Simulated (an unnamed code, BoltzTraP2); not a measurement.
## Band extrema and thermoelectric coefficients of NaLiH2 (invented, started as alpha-NaFeO2)

How do electrons and holes move in NaLiH2 (invented, started as alpha-NaFeO2)? Find the band edges, their curvature and the transport coefficients against doping.

Calculated with the unnamed code; DFT LDA, scalar-relativistic, plane waves, PAW.

This is a report of a sequence of runs, with most program output left out.

### 1. The structure

The structure is trigonal, space group R-3m (No. 166). Conventional cell: a = 3.239 Å, b = 3.239 Å, c = 15.866 Å, α = 90.00°, β = 90.00°, γ = 120.00°. Nearest to Li lie 6 H at 2.29 Å. Nearest to Na lie 6 H at 2.29 Å. Nearest to H lie 3 Li at 2.29 Å and 3 Na at 2.29 Å. Farther neighbours are not listed.

### 2. A first look on a coarse mesh

A coarse mesh with broad smearing shows cheaply whether there is a gap and how far the cell is from rest. The later settings follow from it.

Contents of input.yaml:

```yaml
crystal:
  lattice:
    - [1.619275, 0.934889, 5.288528]
    - [-1.619275, 0.934889, 5.288528]
    - [0.0, -1.869777, 5.288528]
  atoms:
    - { symbol: Li, position: [1.0, 0.0, 0.0] }
    - { symbol: Na, position: [0.5, 0.5, 0.5] }
    - { symbol: H, position: [0.25, 0.25, 0.25] }
    - { symbol: H, position: [0.75, 0.75, 0.75] }
kpoints:
  mp_grid: { grid: [6, 6, 6] }
hamiltonian:
  xc: lda
scf:
  occupations: { method: gaussian, width: 0.1 }
output:
  forces: true
  stress: true
  eigenvalues: true
```

Run with:

```bash
> dft run input.yaml --threads 2 --pin off --max-ram 5120MiB --backend cpu --events-out ev --progress --plain --runs-dir out
```

Wall time 0.56 s (2 threads of Arm Neoverse V2, shared host); peak memory 0.27 GiB.

Numbers from this step:

```
free energy                         : -1700.5591 eV
pressure                            : -3.378 GPa
energy per atom                     : -425.1398 eV
volume per atom                     : 12.01 Å³
VBM k                               : 0.1667, 0.3333, -0.1667
CBM k                               : 0, -0.5, -0.5
gap on the ground-state mesh        : 3.713 eV
direct gap on the ground-state mesh : 3.768 eV
```

Force by atom:

| atom | x (eV/Å) | y (eV/Å) | z (eV/Å) | size |
| --- | --- | --- | --- | --- |
| Li1 | 0.000 | 0.000 | 0.000 | 0.000 |
| Na2 | 0.000 | 0.000 | 0.000 | 0.000 |
| H3 | 0.000 | 0.000 | 0.408 | 0.408 |
| H4 | 0.000 | 0.000 | -0.408 | 0.408 |

The cell starts stretched (-3.4 GPa), and the mesh shows a gap of 3.71 eV.

### 3. Relaxing the structure

Band edges move by tens of meV for each per cent of volume, so cell and ions are relaxed before anything is read from the bands.

input.yaml, the sections that differ from step 2:

```yaml
kpoints:
  mp_grid: { grid: [9, 9, 9] }
scf:
  occupations: { method: gaussian, width: 0.02 }
output:
  forces: true
  stress: true
  eigenvalues: true
  write_density: true
  write_potential: true
  elf: true
  volumetric_format: npy
relax:
  adjacent_minimum: "off"
  f_tol: 0.005
  max_steps: 80
  cell: { stress_tol: 0.05 }
# crystal, hamiltonian: as in step 2
```

Elapsed: 9.2 s, on 2 threads; peak memory 0.34 GiB.

The steps of the relaxation:

| step | energy less that of the first step (eV) | largest force component (eV/Å) | pressure (GPa) | volume (Å³) |
| --- | --- | --- | --- | --- |
| 1 | 0.0000 | 0.4085 | -3.38 | 48.04 |
| 2 | -0.1370 | 0.1026 | -2.24 | 43.97 |
| 3 | -0.1631 | 0.0539 | -0.37 | 41.16 |
| 4 | -0.1645 | 0.0030 | -0.02 | 40.80 |
| 5* | -0.1623 | 0.0031 | -0.07 | 40.80 |
| 6 | -0.1624 | 0.0000 | 0.00 | 40.72 |
| 7* | -0.1623 | 0.0000 | 0.00 | 40.72 |

Relaxation steps marked * repeat the geometry before them on a plane-wave basis chosen anew for their cell, so energy and pressure can jump there.

The run keeps the 12 symmetry operations that it works with, so distortions that break them were not tested.

| conventional cell, symmetrised | before | after | change |
| --- | --- | --- | --- |
| a (Å) | 3.239 | 3.060 | -5.5 % |
| b (Å) | 3.239 | 3.060 | -5.5 % |
| c (Å) | 15.866 | 15.065 | -5.0 % |
| volume (Å³/atom) | 12.01 | 10.18 | -15.2 % |

The atoms that moved most (Å, as changes of fractional coordinates times the final cell):

| atom | dx | dy | dz | length |
| --- | --- | --- | --- | --- |
| H4 | 0.000 | 0.000 | -0.164 | 0.164 |
| H3 | 0.000 | 0.000 | 0.164 | 0.164 |

Final coordinates:

```xyz
4
Lattice="1.5299 0.8833 5.0217 -1.5299 0.8833 5.0217 0.0000 -1.7666 5.0217" Properties=species:S:1:pos:R:3 pbc="T T T"
Li    1.5299    0.8833    5.0217
Na    0.0000    0.0000    7.5325
H     0.0000    0.0000    3.9303
H     0.0000    0.0000   11.1347
```

This step gave:

```
free energy                         : -1700.7215 eV
pressure                            : -0.002635 GPa
energy per atom                     : -425.1804 eV
volume per atom                     : 10.18 Å³
VBM k                               : 0.1111, -0.3333, -0.3333
CBM k                               : 0, 0, 0
gap on the ground-state mesh        : 3.881 eV
direct gap on the ground-state mesh : 4.047 eV
```

Electrostatic potential energy in the ac plane of the conventional cell at fractional y = 0.000, with atoms of Li and Na and H within 0.2 Å of it. With pseudopotentials it is smooth inside the atoms' cores, unlike the true potential.

Ten even steps from '0' (-32 eV) to '9' (6 eV), each cell a mean:
```
23589999999753
89999999999999
99999999999999
99998888889999
99999888889999
56899999999986
24899999999974
99999999999999
99999999999999
99999999999999
67889999999887
00158999987410
01368999998521
88899999999988
99999999999999
99999999999999
99999999999999
03799999999972
78999999999998
99999888889999
99999888889999
99999999999999
78899999999988
12479999998631
```
Columns run along a (3.1 Å; values clipped at the 3rd and 97th percentile), rows up along c (15.1 Å), edges of the conventional cell, whose origin can differ from the input's. Atoms in or near the plane, at fractional coordinates: Li at (0.00, 0.00), Na at (0.00, 0.50), H at (0.00, 0.26), H at (0.00, 0.74).

ELF in the ac plane of the conventional cell at fractional y = 0.000, with atoms of Li and Na and H within 0.2 Å of it. It is the smooth field of the valence electrons, not physical close to the nuclei.

Ten even steps from '_' (0.31 × 1e-1) to '@' (9.99 × 1e-1), each cell a mean:
```
**++::__..::--==--::____--++
______::++##%%%%##**==..____
______..::::::::::::::..____
____________________________
##**==::______________::++**
@@@@@@%%++::____..--**%%@@@@
@@@@@@@@##==..__..==%%@@@@@@
####**==::__________::++**##
....__....::::::::::....__..
______::==##%%%%##**==..____
::::..__..--++**++--..__..::
--==++--____________..==++==
======::____......____--====
..____..::++##%%##==::______
______::==**######**--..____
::::......................::
@@%%%%**--..______..==**%%%%
@@@@@@@@##==..__..++%%@@@@@@
@@@@@@##==..______..==%%@@@@
++==::..______________..--==
____________________________
____..::--==========--....__
______..==**######**--..____
%%##==____..::::::..__..==##
```
Columns run along a (3.1 Å), rows up along c (15.1 Å), edges of the conventional cell, whose origin can differ from the input's. Atoms in or near the plane, at fractional coordinates: Li at (0.00, 0.00), Na at (0.00, 0.50), H at (0.00, 0.26), H at (0.00, 0.74).

Valence density in the ac plane of the conventional cell at fractional y = 0.000, with atoms of Li and Na and H within 0.2 Å of it. It is the smooth field of the valence electrons, not physical close to the nuclei.

Ten steps, logarithmic in the rise over the least value, from '_' (0 e/Å³) to '@' (14 e/Å³), each cell a mean:
```
**++--________________..==**
____________......__________
______________..____________
____________......__________
..____________..__________..
----::....__________....::--
==--::....__________..::--==
......__________________....
____________________________
____________......__________
----..________________..::--
@@@@##==..__________..++##@@
@@%%**--..__________..==**%%
....__________..__________..
____________......__________
____________________________
::::....______________....::
====--::..__________..::--==
--::::..____________....::::
____________......__________
____________......__________
____________......__________
..__________......__________
####==..______________..++##
```
Columns run along a (3.1 Å), rows up along c (15.1 Å), edges of the conventional cell, whose origin can differ from the input's. Atoms in or near the plane, at fractional coordinates: Li at (0.00, 0.00), Na at (0.00, 0.50), H at (0.00, 0.26), H at (0.00, 0.74).

### 4. Relaxing the structure

This relaxation starts from the cell in which the run before ended, with a plane-wave basis chosen for that cell.

input.yaml, the sections that differ from step 3:

```yaml
crystal:
  lattice:
    - [1.5299415016, 0.8833122961, 5.0216869271]
    - [-1.5299415016, 0.8833122961, 5.0216869271]
    - [0.0, -1.7666241174, 5.0216870106]
  atoms:
    - { symbol: Li, position: [1.0, 0.0, 0.0] }
    - { symbol: Na, position: [0.5, 0.5, 0.5] }
    - { symbol: H, position: [0.2608913235, 0.2608913235, 0.2608913235] }
    - { symbol: H, position: [0.7391086765, 0.7391086765, 0.7391086765] }
output:
  forces: true
  stress: true
  eigenvalues: true
# kpoints, hamiltonian, scf, relax: as in step 3
```

Elapsed: 2.3 s, on 2 threads; peak memory 0.32 GiB.

Little changed from the start: no atom moved by 0.005 Å and no cell edge by 0.1 %.

Numbers from this step:

```yaml
pressure: -0.002648 GPa
```

### 5. Tight relaxation

The runs that follow take small differences, which need a base closer to rest than an ordinary relaxation gives.

input.yaml, the sections that differ from step 4:

```yaml
scf:
  occupations: { method: fixed }
output:
  forces: true
  stress: true
  eigenvalues: true
  write_density: true
  write_potential: true
  elf: true
  volumetric_format: npy
relax:
  adjacent_minimum: "off"
  f_tol: 0.001
  max_steps: 60
  cell: { stress_tol: 0.01 }
# crystal, kpoints, hamiltonian: as in step 4
```

It took 3.6 s on 2 threads; peak memory 0.33 GiB.

Little changed from the start: no atom moved by 0.005 Å and no cell edge by 0.1 %.

This step gave:

```yaml
pressure: 0.001164 GPa
gap_on_the_ground_state_mesh: 3.885 eV
direct_gap_on_the_ground_state_mesh: 4.046 eV
```

Electrostatic potential energy in the ac plane of the conventional cell at fractional y = 0.333, with atoms of Li and Na and H within 0.2 Å of it. With pseudopotentials it is smooth inside the atoms' cores, unlike the true potential.

Values in eV, 24 rows by 14 columns, each cell a mean:
```
  3   3   2   3   3   4   5   5   6   6   6   5   5   4
  5   5   5   5   5   5   5   5   5   5   5   5   5   5
  4   5   5   5   4   3   2  -1  -4  -6  -5  -2   1   3
  2   3   4   3   2  -1  -8 -26 -30 -31 -31 -28 -15  -3
  2   3   4   4   3   0  -5 -19 -25 -28 -27 -22 -10  -2
  5   5   5   5   5   4   3   2   1   0   0   1   3   4
  5   4   4   4   5   5   5   5   5   5   5   5   5   5
  3   2   2   2   3   4   5   5   6   6   6   5   5   4
  3   3   2   3   3   4   5   5   4   3   3   4   5   4
  5   5   4   4   5   5   4  -1 -18 -28 -24  -7   4   5
  4   3   3   3   4   4   4   4   1  -3  -1   3   4   4
  1  -1  -1  -1   0   2   3   4   4   5   4   4   3   2
  1   1   0   0   1   2   3   4   4   4   4   4   3   3
  4   4   4   4   4   5   5   4   4   4   4   4   5   5
  5   5   5   5   5   4   3   1  -1  -2  -1   1   3   4
  4   5   5   5   4   2  -3 -15 -23 -27 -26 -18  -7   0
  4   5   5   5   4   3  -1 -10 -18 -21 -20 -13  -4   1
  5   5   5   5   5   5   4   3   2   2   2   3   4   4
  4   4   3   3   4   4   4   4   4   4   4   4   4   4
  1   0  -1  -1   0   2   3   3   4   4   4   4   3   2
  1   0   0   0   1   2   3   4   4   5   5   4   4   3
  4   4   4   4   4   5   4   2  -6 -12  -9   0   4   5
  5   4   4   4   4   5   4   0 -13 -21 -17  -4   4   5
  3   2   2   2   3   4   5   5   5   5   5   5   5   4
```
Columns run along a (3.1 Å; values clipped at the 3rd and 97th percentile), rows up along c (15.1 Å), edges of the conventional cell, whose origin can differ from the input's. Atoms in or near the plane, at fractional coordinates: Li at (0.67, 0.33), Na at (0.67, 0.83), H at (0.67, 0.59), H at (0.67, 0.07).

ELF in the ac plane of the conventional cell at fractional y = 0.333, with atoms of Li and Na and H within 0.2 Å of it. It is the smooth field of the valence electrons, not physical close to the nuclei.

Values, 24 rows by 14 columns, each cell a mean:
```
0.23 0.26 0.27 0.27 0.25 0.21 0.16 0.13 0.13 0.14 0.14 0.13 0.13 0.17
0.68 0.80 0.84 0.82 0.72 0.51 0.29 0.12 0.06 0.04 0.05 0.08 0.19 0.39
0.32 0.54 0.66 0.61 0.42 0.21 0.12 0.16 0.22 0.26 0.24 0.17 0.10 0.13
0.05 0.07 0.12 0.10 0.06 0.12 0.35 0.54 0.49 0.41 0.46 0.54 0.45 0.20
0.07 0.15 0.23 0.18 0.08 0.09 0.26 0.49 0.50 0.48 0.49 0.49 0.35 0.15
0.49 0.68 0.79 0.74 0.57 0.28 0.13 0.08 0.11 0.14 0.13 0.10 0.12 0.24
0.61 0.71 0.76 0.74 0.66 0.47 0.26 0.11 0.07 0.05 0.06 0.10 0.22 0.39
0.14 0.15 0.15 0.15 0.14 0.13 0.14 0.18 0.23 0.26 0.24 0.20 0.16 0.14
0.19 0.07 0.04 0.06 0.15 0.36 0.60 0.81 0.88 0.91 0.90 0.84 0.70 0.48
0.54 0.23 0.10 0.16 0.42 0.81 0.96 1.00 1.00 1.00 1.00 1.00 0.98 0.90
0.24 0.10 0.05 0.06 0.16 0.43 0.71 0.92 0.97 0.99 0.98 0.93 0.78 0.54
0.07 0.11 0.13 0.11 0.06 0.04 0.10 0.28 0.45 0.53 0.49 0.35 0.17 0.08
0.06 0.09 0.10 0.09 0.06 0.05 0.05 0.05 0.06 0.07 0.06 0.05 0.05 0.05
0.44 0.48 0.50 0.49 0.46 0.38 0.27 0.15 0.10 0.07 0.08 0.12 0.21 0.32
0.62 0.75 0.79 0.76 0.67 0.47 0.26 0.10 0.09 0.11 0.09 0.08 0.15 0.34
0.16 0.26 0.30 0.29 0.21 0.09 0.08 0.41 0.73 0.85 0.80 0.53 0.13 0.05
0.28 0.39 0.44 0.42 0.31 0.14 0.07 0.25 0.52 0.64 0.60 0.38 0.12 0.11
0.66 0.77 0.81 0.80 0.72 0.51 0.29 0.11 0.06 0.06 0.07 0.11 0.24 0.43
0.28 0.30 0.31 0.31 0.29 0.25 0.18 0.11 0.08 0.07 0.08 0.11 0.17 0.23
0.05 0.08 0.12 0.11 0.07 0.04 0.04 0.06 0.09 0.11 0.10 0.06 0.04 0.03
0.05 0.07 0.09 0.09 0.07 0.10 0.23 0.47 0.64 0.73 0.70 0.55 0.29 0.12
0.36 0.13 0.07 0.11 0.28 0.60 0.84 0.96 0.99 1.00 1.00 0.98 0.91 0.72
0.50 0.21 0.09 0.13 0.38 0.75 0.93 0.99 1.00 1.00 1.00 0.99 0.96 0.85
0.13 0.06 0.04 0.04 0.08 0.23 0.43 0.64 0.74 0.78 0.76 0.68 0.51 0.32
```
Columns run along a (3.1 Å), rows up along c (15.1 Å), edges of the conventional cell, whose origin can differ from the input's. Atoms in or near the plane, at fractional coordinates: Li at (0.67, 0.33), Na at (0.67, 0.83), H at (0.67, 0.59), H at (0.67, 0.07).

Valence density in the ac plane of the conventional cell at fractional y = 0.333, with atoms of Li and Na and H within 0.2 Å of it. It is the smooth field of the valence electrons, not physical close to the nuclei.

Values in e/Å³, 24 rows by 14 columns, each cell a mean:
```
 0  0  0  0  0  0  0  0  0  0  0  0  0  0
 0  0  0  0  0  0  0  0  0  0  0  0  0  0
 0  0  0  0  0  0  0  0  0  1  1  0  0  0
 0  0  0  0  0  0  1  4 10 14 12  6  1  0
 0  0  0  0  0  0  0  2  6  9  8  4  1  0
 0  0  0  0  0  0  0  0  0  0  0  0  0  0
 0  0  0  0  0  0  0  0  0  0  0  0  0  0
 0  0  0  0  0  0  0  0  0  0  0  0  0  0
 0  0  0  0  0  0  0  0  0  0  0  0  0  0
 0  0  0  0  0  0  0  0  1  1  1  1  0  0
 0  0  0  0  0  0  0  0  0  0  0  0  0  0
 0  0  0  0  0  0  0  0  0  0  0  0  0  0
 0  0  0  0  0  0  0  0  0  0  0  0  0  0
 0  0  0  0  0  0  0  0  0  0  0  0  0  0
 0  0  0  0  0  0  0  0  0  0  0  0  0  0
 0  0  0  0  0  0  0  1  3  5  4  2  0  0
 0  0  0  0  0  0  0  1  2  3  2  1  0  0
 0  0  0  0  0  0  0  0  0  0  0  0  0  0
 0  0  0  0  0  0  0  0  0  0  0  0  0  0
 0  0  0  0  0  0  0  0  0  0  0  0  0  0
 0  0  0  0  0  0  0  0  0  0  0  0  0  0
 0  0  0  0  0  0  0  0  1  1  1  0  0  0
 0  0  0  0  0  0  0  0  1  1  1  1  0  0
 0  0  0  0  0  0  0  0  0  0  0  0  0  0
```
Columns run along a (3.1 Å), rows up along c (15.1 Å), edges of the conventional cell, whose origin can differ from the input's. Atoms in or near the plane, at fractional coordinates: Li at (0.67, 0.33), Na at (0.67, 0.83), H at (0.67, 0.59), H at (0.67, 0.07).

### 6. Band mesh and path

Transport needs the bands over the whole zone. They are solved at fixed density on 18×18×18 points, with empty bands.

Contents of input.yaml:

```yaml
crystal:
  lattice:
    - [1.5301926332, 0.8834572869, 5.0194819607]
    - [-1.5301926332, 0.8834572869, 5.0194819607]
    - [0.0, -1.7669140992, 5.0194820442]
  atoms:
    - { symbol: Li, position: [1.0, 0.0, 0.0] }
    - { symbol: Na, position: [0.5, 0.5, 0.5] }
    - { symbol: H, position: [0.2608989625, 0.2608989625, 0.2608989625] }
    - { symbol: H, position: [0.7391010375, 0.7391010375, 0.7391010375] }
kpoints:
  mp_grid: { grid: [9, 9, 9] }
  band_path:
    path:
      - [[0.0, 0.0, 0.0], [0.5, 0.5, 0.5], [0.81268134, 0.18731866, 0.5]]
      - [[0.5, -0.18731866, 0.18731866], [0.5, 0.0, 0.0], [0.0, 0.0, 0.0], [0.34365933, -0.34365933, 0.0]]
      - [[0.65634067, 0.0, 0.34365933], [0.5, 0.0, 0.5], [0.0, 0.0, 0.0]]
    npoints: 8
hamiltonian:
  xc: lda
scf:
  occupations: { method: gaussian, width: 0.01 }
  n_extra_bands: 10
output:
  eigenvalues: true
  boltztrap: { nscf_kmesh: [18, 18, 18] }
checkpoint:
  read: start.run
  write: ck
  compress: false
  write_wavefunctions: false
  write_every: 100000
```

It took 6.3 s on 2 threads; peak memory 0.41 GiB; 12 s of CPU time.

Electronic bands along the path, in eV, zero at the Fermi level of the run; v1 is the highest filled band, c1 the lowest empty one:

| point | v2 | v1 | c1 | c2 | c3 | c4 |
| --- | --- | --- | --- | --- | --- | --- |
| Γ | -6.63 | -3.46 | 1.94 | 10.30 | 11.97 | 12.76 |
| halfway | -6.33 | -4.24 | 3.28 | 10.28 | 10.67 | 12.39 |
| T | -5.50 | -5.43 | 5.38 | 7.80 | 10.93 | 12.01 |
| halfway | -4.57 | -4.10 | 4.82 | 6.17 | 7.41 | 7.53 |
| H2 | -2.66 | -2.41 | 2.88 | 3.41 | 4.89 | 5.25 |
| jump to H0 | -2.66 | -2.41 | 2.88 | 3.41 | 4.89 | 5.25 |
| halfway | -3.14 | -2.38 | 3.24 | 4.23 | 4.83 | 5.22 |
| L | -3.53 | -2.46 | 2.69 | 3.92 | 6.14 | 6.64 |
| halfway | -5.57 | -2.77 | 3.03 | 5.37 | 7.88 | 10.00 |
| Γ | -6.63 | -3.46 | 1.94 | 10.30 | 11.97 | 12.76 |
| halfway | -5.21 | -2.38 | 3.11 | 4.78 | 7.26 | 8.14 |
| S0 | -2.63 | -2.41 | 3.18 | 3.31 | 4.49 | 5.32 |
| jump to S2 | -2.63 | -2.41 | 3.18 | 3.31 | 4.49 | 5.32 |
| halfway | -3.34 | -1.98 | 2.31 | 2.44 | 6.07 | 8.01 |
| F | -3.61 | -1.95 | 1.97 | 2.16 | 8.50 | 8.84 |
| halfway | -5.49 | -2.96 | 3.10 | 6.19 | 6.82 | 9.75 |
| Γ | -6.63 | -3.46 | 1.94 | 10.30 | 11.97 | 12.76 |

The path shows an indirect gap of 3.88 eV (valence top between Γ and S0, conduction bottom at Γ). The least direct gap is 3.92 eV.

### 7. Locating the extrema

An extremum need not lie on a mesh point. Small steps around each candidate give slope and curvature, and a Newton step moves towards the true extremum.

input.yaml, the sections that differ from step 6:

```yaml
kpoints:
  mp_grid: { grid: [9, 9, 9] }
output:
  eigenvalues: true
  eigenstates:
    kpoints:
      - [0.055555556, 0.277777778, -0.222222222]
      - [0.071839573, 0.26149376, -0.222222222]
      - [0.064957139, 0.287179362, -0.241025385]
      - [0.108971924, 0.331194146, -0.168805853]
      - [0.073718019, 0.272911162, -0.235518066]
      - [0.060422171, 0.259615315, -0.208926379]
      - [0.104841171, 0.304034315, -0.184451145]
      - [0.029299019, 0.228492162, -0.259993299]
      [... 30 more points cut here ...]
# crystal, hamiltonian, scf, checkpoint: as in step 6
```

Wall time 1.5 s (2 threads); peak memory 0.31 GiB; 2.8 s of CPU time.

### 8. Locating the extrema

input.yaml, the sections that differ from step 7:

```yaml
output:
  eigenvalues: true
  eigenstates:
    kpoints:
      - [0.045244987, 0.26536194, -0.227604555]
      - [0.050672992, 0.259933934, -0.227604555]
      - [0.048378848, 0.268495801, -0.233872276]
      - [0.063050443, 0.283167396, -0.209799098]
      - [0.051299141, 0.263739735, -0.232036503]
      - [0.046867192, 0.259307785, -0.223172607]
      - [0.061673525, 0.274114119, -0.215014196]
      - [0.036492808, 0.248933401, -0.240194914]
      [... 30 more points cut here ...]
# crystal, kpoints, hamiltonian, scf, checkpoint: as in step 7
```

It took 1.5 s on 2 threads; peak memory 0.31 GiB; 2.8 s of CPU time.

(Part 1 of 2 ends here.)

[Launcher and loader lines and one remark on files are left out of these logs.]

[Logs are printed without paths, hosts, clocks, repeated set-up lines and the standing remarks that a program may print on its own settings, such as how far it seeks lower states.]

[Hosts, paths, dates, database ids (printed as entryN), source tags and the programs' standing remarks are cut or masked in the printed files.]
